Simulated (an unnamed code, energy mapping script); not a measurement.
# YNiO2 in the infinite layer structure: energy mapping under HSE06

Wanted: the magnetic order of YNiO2 in the infinite layer structure, its couplings and an estimate of its ordering temperature, by HSE06.

Calculated with the unnamed code; HSE06; plane waves, collinear spin, no spin–orbit coupling.

### Step 1. The structure

Symmetry: P4/mmm, No. 123, tetragonal system. Conventional cell: a = 3.916 Å, b = 3.916 Å, c = 3.112 Å, α = 90.00°, β = 90.00°, γ = 90.00°. Y has 8 O at 2.50 Å nearest. Ni has 4 O at 1.96 Å nearest. Nearest to O lie 2 Ni at 1.96 Å and 4 Y at 2.50 Å. infinite layer prototype, lattice guessed from radii. Farther neighbours and most contacts between anions are not listed.

This cell was built for the study (infinite layer prototype, lattice guessed from radii), not taken from an experiment; the compound need not form in this structure.

The cell was relaxed beforehand in the unnamed code under PBE with U = 4.8 eV on Ni d, ortho-atomic projectors, from parallel moments.

Exact exchange localises the open shell without a U to choose, and it is dear.

### Step 2. Parallel start in cell A (8 atoms)

Each cell gets its own parallel run on the same mesh, so that most of the mesh error cancels in the differences.

File input.yaml:

```yaml
crystal:
  lattice:
    - [3.916257808, 0.0, 0.0]
    - [0.0, 3.916257808, 3.112113969]
    - [0.0, -3.916257808, 3.112113969]
  atoms:
    - { symbol: "Y", position: [0.5, 0.5, 0.0] }
    - { symbol: "Y", position: [0.5, 0.0, 0.5] }
    - { symbol: Ni, position: [0.0, 0.0, 0.0], spin: 2.0 }
    - { symbol: Ni, position: [0.0, 0.5, 0.5], spin: 2.0 }
    - { symbol: O, position: [0.5, 0.0, 0.0] }
    - { symbol: O, position: [0.5, 0.5, 0.5] }
    - { symbol: O, position: [0.0, 0.25, 0.75] }
    - { symbol: O, position: [0.0, 0.75, 0.25] }
magnetization:
  spin_polarized: true
kpoints:
  mp_grid: { grid: [5, 4, 4] }
hamiltonian:
  xc: hse06
scf:
  occupations: { method: fermi_dirac, width: 0.05 }
output:
  eigenvalues: true
```

The run is started by

```
dft run input.yaml --threads 4 --pin off --max-ram 8192MiB --backend cpu --events-out ev --progress --plain --runs-dir out
```

Numbers of over 12 decimals in the logs are rounded to 6 here.

What it wrote:

```text
Engine: dft, aarch64-unknown-linux-gnu
Pseudopotentials: kind: paw
Pseudopotential: Y, paw, valence charge 11, recommended cutoff 420 eV (normal), Y.paw
Pseudopotential: Ni, paw, valence charge 18, recommended cutoff 420 eV (normal), Ni.paw
Pseudopotential: O, paw, valence charge 6, recommended cutoff 420 eV (normal), O.paw
Functional definition: HSE06
  parameter a = 0.25
  parameter omega = 0.11/bohr
  exchange = pbe_x - a*pbe_x_sr(omega) + a*exact_x_sr(omega)
  correlation = pbe_c
Crystal: 8 atoms, lattice volume = 95.461 Å³
Basis set: ecut = 420 eV, 1895 PW (Γ)
Bands: 52, of which v1, the nominal top of the filled ones, is band 41 counted from 1 (40 counted from 0)
Symmetry: 16 space group operations
Space group: P4/mmm (ITA 123), of the structure as read, at distance tolerance 4.6e-5 Å
Magnetic group: BNS 123.339 (UNI 999), of the structure as read, at distance tolerance 4.6e-5 Å
k-points: 21 of 80
Non-local potential: Y, projectors of the file, l = 0: 3, l = 1: 2, l = 2: 2, l = 3: 1
Non-local potential: Ni, projectors of the file, l = 0: 3, l = 1: 2, l = 2: 3, l = 3: 1
Non-local potential: O, projectors of the file, l = 0: 2, l = 1: 2, l = 2: 1
PAW form: soft (Blöchl's): semilocal exchange-correlation on the pseudo side does not see the compensation charge
PAW frozen core: Y, regenerated for the run's functional, and the local potential with it (the file was generated under x = pbe(κ = 0.804, μ = 0.219515), c = pbe(β = 0.066725))
PAW frozen core: Ni, regenerated for the run's functional, and the local potential with it (the file was generated under x = pbe(κ = 0.804, μ = 0.219515), c = pbe(β = 0.066725))
PAW frozen core: O, regenerated for the run's functional, and the local potential with it (the file was generated under x = pbe(κ = 0.804, μ = 0.219515), c = pbe(β = 0.066725))
PAW one-centre angular grid: Y, 590 points (default); XC on 64 Gauss nodes
PAW one-centre angular grid: Ni, 590 points (default); XC on 96 Gauss nodes
PAW one-centre angular grid: O, 110 points (default); XC on 96 Gauss nodes
Initial density: superposition of atomic densities (chi_scale 0.1, normalization cell, long waves kept (reshape's long-wave potential 0.00 eV rms))
Starting moments: Σ|m| = 4 μB on 2 of 8 sites
Initial wavefunctions: pseudopotential atomic-orbital guess
Functional: x = pbe(κ = 0.804, μ = 0.219515), c = pbe(β = 0.066725), warm-up for x = pbe(κ = 0.804, μ = 0.219515) + 0.25 (exact − pbe) at short range (hse, ω = 0.207870 Å⁻¹), c = pbe(β = 0.066725); HSE06 as pw.x's `hse` composes it (authors' and Libxc's form: `xc: wpbeh`)
iter 1 solved again at ethr=5.28e-2 eV; its pass at ethr=1.00e-1 eV (dr2=4.33e1 eV) is discarded
SCF iter   1: F=—  HF=-21658.883281 eV  |F-HF|=—  |Δ(HF+E_count)|=         —  Δρ=2.28e-1 (↑4.72e-2 ↓2.28e-1)  dr2=4.31e1  dr2_m=1.07e1  M=0.588 μB ∫|m|=0.748 μB  β_m=0.30  ethr=5.28e-2  ⟨swp⟩=2.1  Hψ=10145  notcnv=0
preconditioner: auto → Kerker (q_TF=auto, 2.660 Å⁻¹)  [metal: Δε(μ)=0.086 eV  Ē_g=13.352 eV  σ=0.050 eV  W_gap=0.36  n_scr=34 (ndim 8)  ℏωp=29.9 eV  f_vac=0.000  D(μ)=1.83/eV (n_scr^D=8)]
spin=Collinear: Kerker preconditioning applied to the charge; magnetization (m = ρ↑ − ρ↓) channel mixes plain (no charge-response kernel on spin).
iter 2 solved again at ethr=1.40e-3 eV; its pass at ethr=5.25e-2 eV (dr2=1.14e0 eV) is discarded
SCF iter   2: F=—  HF=-21653.442359 eV  |F-HF|=—  |Δ(HF+E_count)|=    5.44e0  Δρ=6.54e-2 (↑6.54e-2 ↓5.88e-2)  dr2=1.08e0  dr2_m=2.59e0  M=1.159 μB ∫|m|=1.448 μB  β_m=0.30  ethr=1.40e-3  ⟨swp⟩=4.6  Hψ=9670  notcnv=0  defer=3
SCF iter   3: F=—  HF=-21653.274190 eV  |F-HF|=—  |Δ(HF+E_count)|=   1.68e-1  Δρ=5.90e-2 (↑3.46e-2 ↓5.90e-2)  dr2=1.49e0  dr2_m=1.65e0  M=1.064 μB ∫|m|=1.294 μB  β_m=0.30  ethr=1.32e-3  ⟨swp⟩=3.0  Hψ=5018  notcnv=0
SCF iter   4: F=—  HF=-21653.113838 eV  |F-HF|=—  |Δ(HF+E_count)|=   1.60e-1  Δρ=3.76e-2 (↑3.76e-2 ↓1.95e-2)  dr2=3.52e-1  dr2_m=6.00e-1  M=1.199 μB ∫|m|=1.449 μB  β_m=0.30  ethr=1.32e-3  ⟨swp⟩=3.1  Hψ=4821  notcnv=0  defer=3
SCF iter   5: F=—  HF=-21653.209740 eV  |F-HF|=—  |Δ(HF+E_count)|=   9.59e-2  Δρ=2.35e-2 (↑2.35e-2 ↓1.62e-2)  dr2=5.01e-2  dr2_m=3.36e-1  M=1.193 μB ∫|m|=1.420 μB  β_m=0.30  ethr=4.29e-4  ⟨swp⟩=3.4  Hψ=4951  notcnv=0  defer=3
SCF iter   6: F=—  HF=-21653.257581 eV  |F-HF|=—  |Δ(HF+E_count)|=   4.78e-2  Δρ=1.96e-2 (↑1.96e-2 ↓9.31e-3)  dr2=9.06e-2  dr2_m=1.77e-1  M=1.196 μB ∫|m|=1.414 μB  β_m=0.30  ethr=6.11e-5  ⟨swp⟩=4.4  Hψ=5248  notcnv=0  defer=7
Mixer restart at iter 6: flushing history
spin-set hold released at iteration 6 (site moments contracting): the magnetisation degrees of freedom join the quasi-Newton model from the next iteration; the mixer history was flushed
SCF iter   7: F=—  HF=-21653.267429 eV  |F-HF|=—  |Δ(HF+E_count)|=   9.85e-3  Δρ=1.20e-2 (↑1.14e-2 ↓1.20e-2)  dr2=4.54e-3  dr2_m=1.17e-1  M=1.178 μB ∫|m|=1.372 μB  β_m=0.61  ethr=6.11e-5  ⟨swp⟩=3.4  Hψ=4546  notcnv=0  defer=4
[...]
SCF 1 was ended open after 100 iterations (unconverged): F = -21653.287744 eV  dr2 = 1.78e-5
  greatest PAW one-centre occupation: 1.002 electrons in one spin orbital (limit 2), on the Ni atom at site 3 (counted from 0), in its partial waves of l = 1
[...]
Frozen-core exchange: fock
[...]
preconditioner: auto → none  [insulator: Δε(μ)=0.160 eV  Ē_g=15.184 eV  σ=0.050 eV  W_gap=0.57  n_scr=34 (ndim 8)  ℏωp=29.9 eV  f_vac=0.000  D(μ)=0.51/eV (n_scr^D=0)]
[...]
SCF iter   4: F=—  HF=-21655.245564 eV  |F-HF|=—  |Δ(HF+E_count)|=   7.29e-5  Δρ=3.20e-4 (↑1.61e-4 ↓3.20e-4)  dr2=1.43e-4  dr2_m=9.84e-6  M=1.927 μB ∫|m|=2.395 μB  β_m=0.51  ethr=9.48e-9  ⟨swp⟩=4.6  Hψ=6493  notcnv=0
SCF iter   5: F=—  HF=-21655.245535 eV  |F-HF|=—  |Δ(HF+E_count)|=   2.85e-5  Δρ=7.95e-5 (↑7.95e-5 ↓4.03e-5)  dr2=8.99e-6  dr2_m=9.78e-7  M=1.927 μB ∫|m|=2.398 μB  β_m=0.49  ethr=9.48e-9  ⟨swp⟩=5.0  Hψ=6313  notcnv=0
SCF iter   6: F=—  HF=-21655.245534 eV  |F-HF|=—  |Δ(HF+E_count)|=   1.85e-6  Δρ=4.04e-5 (↑1.56e-5 ↓4.04e-5)  dr2=9.50e-7  dr2_m=4.75e-7  M=1.927 μB ∫|m|=2.398 μB  β_m=0.50  ethr=9.48e-9  ⟨swp⟩=3.5  Hψ=4741  notcnv=0
SCF iter   7: F=—  HF=-21655.245534 eV  |F-HF|=—  |Δ(HF+E_count)|=   1.34e-7  Δρ=2.83e-5 (↑1.05e-5 ↓2.83e-5)  dr2=3.05e-7  dr2_m=2.69e-7  M=1.927 μB ∫|m|=2.398 μB  β_m=0.75  ethr=9.59e-10  ⟨swp⟩=4.1  Hψ=4913  notcnv=0  defer=5
SCF iter   8: F=—  HF=-21655.245534 eV  |F-HF|=—  |Δ(HF+E_count)|=   2.07e-7  Δρ=1.18e-5 (↑1.06e-5 ↓1.18e-5)  dr2=2.56e-7  dr2_m=4.13e-8  M=1.927 μB ∫|m|=2.399 μB  β_m=0.83  ethr=3.28e-10  ⟨swp⟩=4.3  Hψ=5692  notcnv=0  defer=5
SCF iter   9: F=-21655.245534 eV  HF=-21655.245534 eV  |F-HF|=3.46e-8  |Δ(HF+E_count)|=   4.19e-8  Δρ=4.34e-6 (↑3.35e-6 ↓4.34e-6)  dr2=4.01e-8  dr2_m=2.81e-9  M=1.927 μB ∫|m|=2.399 μB  ethr=3.04e-10  ⟨swp⟩=4.0  Hψ=5058  notcnv=0  defer=5
SCF 3 converged in 9 iterations: F = -21655.245534 eV  dr2 = 4.01e-8
  greatest PAW one-centre occupation: 1.003 electrons in one spin orbital (limit 2), on the Ni atom at site 3 (counted from 0), in its partial waves of l = 1
hybrid outer 2: dexx = +3.895e-4 eV, tail = 5.90e-6 eV, Δε = 5.01e-2 eV (about 2.96e-3 eV left of the loop's levels)
Exchange kernel: α = 0.2500, screened, ω = 0.2079 Å⁻¹, Wigner–Seitz truncation, v(0) = 1045.1930 eV·Å³, q-mesh 5×4×4, nearest image of the exchange supercell L = 19.58 Å, pair-density grid 20×24×24, without the augmentation charges, whose exchange is taken in its separable form by FFT convolution over the k-point mesh (sized by the pseudopotential files, 25×36×36 at the most), smooth part of the exact exchange by density-matrix convolution
Frozen-core exchange: fock
SCF iter   1: F=—  HF=-21655.245539 eV  |F-HF|=—  |Δ(HF+E_count)|=         —  Δρ=1.45e-5 (↑1.45e-5 ↓1.07e-5)  dr2=6.88e-8  dr2_m=1.14e-7  M=1.927 μB ∫|m|=2.400 μB  β_m=0.30  ethr=3.60e-8  ⟨swp⟩=4.9  Hψ=4682  notcnv=0
preconditioner: auto → none  [insulator: Δε(μ)=0.155 eV  Ē_g=15.185 eV  σ=0.050 eV  W_gap=0.56  n_scr=34 (ndim 8)  ℏωp=29.9 eV  f_vac=0.000  D(μ)=0.51/eV (n_scr^D=0)]
SCF iter   2: F=—  HF=-21655.245540 eV  |F-HF|=—  |Δ(HF+E_count)|=   2.36e-7  Δρ=1.49e-5 (↑1.49e-5 ↓1.32e-5)  dr2=3.62e-8  dr2_m=1.46e-7  M=1.927 μB ∫|m|=2.400 μB  β_m=0.30  ethr=4.26e-11  ⟨swp⟩=4.8  Hψ=6698  notcnv=0  defer=5
SCF iter   3: F=—  HF=-21655.245540 eV  |F-HF|=—  |Δ(HF+E_count)|=   4.17e-8  Δρ=1.29e-5 (↑1.29e-5 ↓1.21e-5)  dr2=2.22e-8  dr2_m=1.17e-7  M=1.927 μB ∫|m|=2.400 μB  β_m=0.65  ethr=3.39e-11  ⟨swp⟩=4.4  Hψ=4378  notcnv=0  defer=5
SCF iter   4: F=-21655.245540 eV  HF=-21655.245540 eV  |F-HF|=3.49e-8  |Δ(HF+E_count)|=   4.04e-8  Δρ=4.93e-6 (↑4.93e-6 ↓2.69e-6)  dr2=3.78e-8  dr2_m=1.73e-9  M=1.927 μB ∫|m|=2.400 μB  ethr=2.49e-11  ⟨swp⟩=4.9  Hψ=6127  notcnv=0  defer=3
SCF 4 converged in 4 iterations: F = -21655.245540 eV  dr2 = 3.78e-8
hybrid outer 3: dexx = +3.943e-7 eV, tail = 1.01e-7 eV, Δε = 2.54e-3 eV (about 6.29e-4 eV left of the loop's levels)
this state was not tested for a lower state beside it, because the functional holds exact exchange (a hybrid, or Hartree-Fock), whose exchange loop this test does not read (fock_operator); the stability check (scf.self_checks: high) cannot read this state: a pseudopotential is PAW: the check reads norm-conserving sets alone
hybrid SCF converged: 3 outer / 20 inner (+100 warm-up), last move |dexx| = 3.94e-7 eV, tail = 1.01e-7 eV
Magnetization: 1.9270 μB (41.9635 up, 40.0365 down)
Absolute magnetization: 2.3988 μB (∫|ρ↑−ρ↓|, with the PAW one-centre terms)
Spin contamination: 0.0568 ħ² per cell (⟨S²⟩ above its minimum at these occupations)
Per-site moments (μB) at R_I (Å): [(-0.013953, 1.031710), (-0.013953, 1.031710), (0.960567, 0.807728), (0.960567, 0.8077281729), (0.039753, 0.807728), (0.039753, 0.807728), (0.040747, 0.8077281729), (0.040747, 0.8077281729)]
Free energy (F): -21655.245540 eV
Frozen-core exchange: fock
Harris-Foulkes:  -21655.245540 eV  (|F-HF|=3.49e-8)
Internal energy: -21655.241181 eV  (E = F + TS)
E sigma→0 (E₀):  -21655.243360 eV
Entropy (-TS):   -0.004359 eV (-0.545 meV/atom)
Fermi energy:    13.990140 eV
--- Per-component energies (eV) ---
  E_band       = -973.702841
  E_kinetic    = 1878.395183
  E_local      = -10984.976832  (includes V_loc(G=0)·N_el)
  E_nonlocal   = 1588.668094
  E_hartree    = 4545.925002
  E_xc         = -650.486817
  E_vxc        = -790.214169  (∫ρ·V_xc dr)
  E_exx        = -326.235608  (= α·E_x^exact, valence–valence)
  E_paw        = -9401.274463  (= ΣΔE_a)
  E_vpaw       = -1104.944130  (= ΣTr[D̂ρ^β])
  E_aug_tail   = 0.010744  (compensation charges beyond the density's cutoff)
  E_ewald      = -8303.966117
  E_core_change = -1.300368  (= ΣΔE_core)
  E_smearing   = -0.004359  (= −TS)
  E_closure    = -0.000000  (closes the sum)
  Σ components = -21655.245540   (vs F -21655.245540, Δ=0.00e0)
--- Band table (eV; the first three rows and the last of 42) ---
  k-point 0 ↑: bands = [... 37 lower, 10.6997, 11.1054, 11.2145, 11.4388, 12.4263, 13.5802, 15.8795, 17.2141, ... 7 higher]
  k-point 1 ↑: bands = [... 37 lower, 10.8952, 11.0376, 11.1240, 11.2988, 12.0053, 14.3178, 16.6101, 17.5382, ... 7 higher]
  k-point 2 ↑: bands = [... 37 lower, 10.8475, 10.9448, 10.9448, 11.3464, 11.3464, 16.1540, 16.1540, 17.6487, ... 7 higher]
  k-point 20 ↓: bands = [... 37 lower, 12.4323, 12.5261, 13.5066, 16.1937, 17.0812, 17.5376, 17.7850, 18.2824, ... 7 higher]
```

Elapsed: 3 min, on 4 threads of Arm Neoverse V2, shared host; peak memory 2.5 GiB; 11 min of CPU time.

The column dr2 measures how far the density is from self-consistency, as an energy; F and HF (Harris–Foulkes) agree once it is small.

Spin moment in the sphere by atom:

| atom | spin moment in the sphere (μB) |
| --- | --- |
| Y1 | -0.014 |
| Y2 | -0.014 |
| Ni3 | 0.961 |
| Ni4 | 0.961 |
| O5 | 0.040 |
| O6 | 0.040 |
| O7 | 0.041 |
| O8 | 0.041 |

The run ends ferromagnetic.

### Step 3. Order 2: compensated +−, cell A of 8 atoms

This order reverses 2 of the 2 neighbours at 3.11 Å and 2 of the 4 neighbours at 3.92 Å, counted for an average magnetic atom.

input.yaml, as its differences from that of step 2:

```diff
@@ -9,3 +9,3 @@
     - { symbol: Ni, position: [0.0, 0.0, 0.0], spin: 2.0 }
-    - { symbol: Ni, position: [0.0, 0.5, 0.5], spin: 2.0 }
+    - { symbol: Ni, position: [0.0, 0.5, 0.5], spin: -2.0 }
     - { symbol: O, position: [0.5, 0.0, 0.0] }
```

What it wrote:

```text
[...]
Crystal: 8 atoms, lattice volume = 95.461 Å³
Basis set: ecut = 420 eV, 1895 PW (Γ)
Bands: 52, of which v1, the nominal top of the filled ones, is band 41 counted from 1 (40 counted from 0)
Symmetry: 8 space group operations
[...]
k-points: 21 of 80
[...]
Starting moments: Σ|m| = 4 μB on 2 of 8 sites
Starting magnetic order: antiferromagnet; a translation exchanges its spin sublattices: spin-degenerate at every k-point
[...]
the translation (0, 0.5, 0.5) carries every atom to within crystal.symmetry.tolerance of an atom of its element with the starting moment reversed, but both spin channels are solved: under a hybrid functional one channel is solved only on norm-conserving pseudopotentials (hamiltonian.pseudopotentials.kind)
[...]
SCF iter  25: F=-21653.322311 eV  HF=-21653.322311 eV  |F-HF|=1.35e-10  |Δ(HF+E_count)|=  8.73e-11  Δρ=3.29e-7 (↑3.29e-7 ↓1.96e-7)  dr2=2.03e-10  dr2_m=6.90e-12  M=0.000 μB ∫|m|=1.536 μB  ethr=2.11e-12 (applied; sched 1.13e-12)  ⟨swp⟩=3.0  Hψ=4128  notcnv=0  defer=2
SCF 1 converged in 25 iterations: F = -21653.322311 eV  dr2 = 2.03e-10
[...]
Frozen-core exchange: fock
[...]
SCF 2 stopped early in 9 iterations: F = -21655.328092 eV  dr2 = 1.12e-4
[...]
hybrid outer 1: dexx = +5.372e-1 eV, tail = 2.12e-3 eV
[...]
Frozen-core exchange: fock
[...]
SCF 3 converged in 10 iterations: F = -21655.330005 eV  dr2 = 5.55e-8
[...]
Frozen-core exchange: fock
[...]
SCF 4 converged in 3 iterations: F = -21655.330009 eV  dr2 = 1.08e-8
[...]
Magnetization: 0.0000 μB (41.0000 up, 41.0000 down)
Absolute magnetization: 2.4965 μB (∫|ρ↑−ρ↓|, with the PAW one-centre terms)
[...]
Per-site moments (μB) at R_I (Å): [(-3.777983898690575e-7, 1.031710), (-3.777983899661139e-7, 1.031710), (1.038988, 0.807728), (-1.038979, 0.8077281729), (0.056786, 0.807728), (-0.056785, 0.807728), (8.54313103305622e-8, 0.8077281729), (8.543131029736813e-8, 0.8077281729)]
Free energy (F): -21655.330009 eV
Frozen-core exchange: fock
[...]
Internal energy: -21655.327339 eV  (E = F + TS)
E sigma→0 (E₀):  -21655.328674 eV
Entropy (-TS):   -0.002670 eV (-0.334 meV/atom)
Fermi energy:    13.351284 eV
[...]
--- Band table (eV; the first three rows and the last of 42) ---
  k-point 0 ↑: bands = [... 37 lower, 11.2536, 11.5643, 11.9989, 12.6472, 13.9751, 16.1985, 17.1168, 17.1256, ... 7 higher]
  k-point 1 ↑: bands = [... 37 lower, 11.2511, 11.4922, 11.9002, 12.5487, 14.5304, 16.7690, 17.2483, 17.5387, ... 7 higher]
  k-point 2 ↑: bands = [... 37 lower, 11.2750, 11.3755, 11.7665, 12.4108, 16.0862, 16.2973, 17.4418, 17.6018, ... 7 higher]
  k-point 20 ↓: bands = [... 37 lower, 12.2140, 12.2963, 12.3896, 13.2104, 16.1958, 17.2256, 17.5277, 18.0592, ... 7 higher]
```

Elapsed: 86 s, on 4 threads; peak memory 2.6 GiB.

Spin moment in the sphere by atom:

| atom | spin moment in the sphere (μB) |
| --- | --- |
| Y1 | 0.00 |
| Y2 | 0.00 |
| Ni3 | 1.04 |
| Ni4 | -1.04 |
| O5 | 0.06 |
| O6 | -0.06 |
| O7 | 0.00 |
| O8 | 0.00 |

The run ends antiferromagnetic, 42.66 meV a magnetic atom below the parallel order of its cell (energies taken at zero occupation width, not the printed F).

[end of part 1 of 2]

[Logs and program files are shortened in this print: banners, set-up blocks, solver, clock and traceback lines can be left out without a mark of their own.]

[Logs are printed without paths, hosts, clocks, repeated set-up lines and the standing remarks that a program may print on its own settings, such as how far it seeks lower states.]

[Hosts, paths, dates, database ids (printed as entryN), source tags and the programs' standing remarks are cut or masked in the printed files.]

[Where a cell is said to come from a database of computed structures, the database is the Materials Project.]
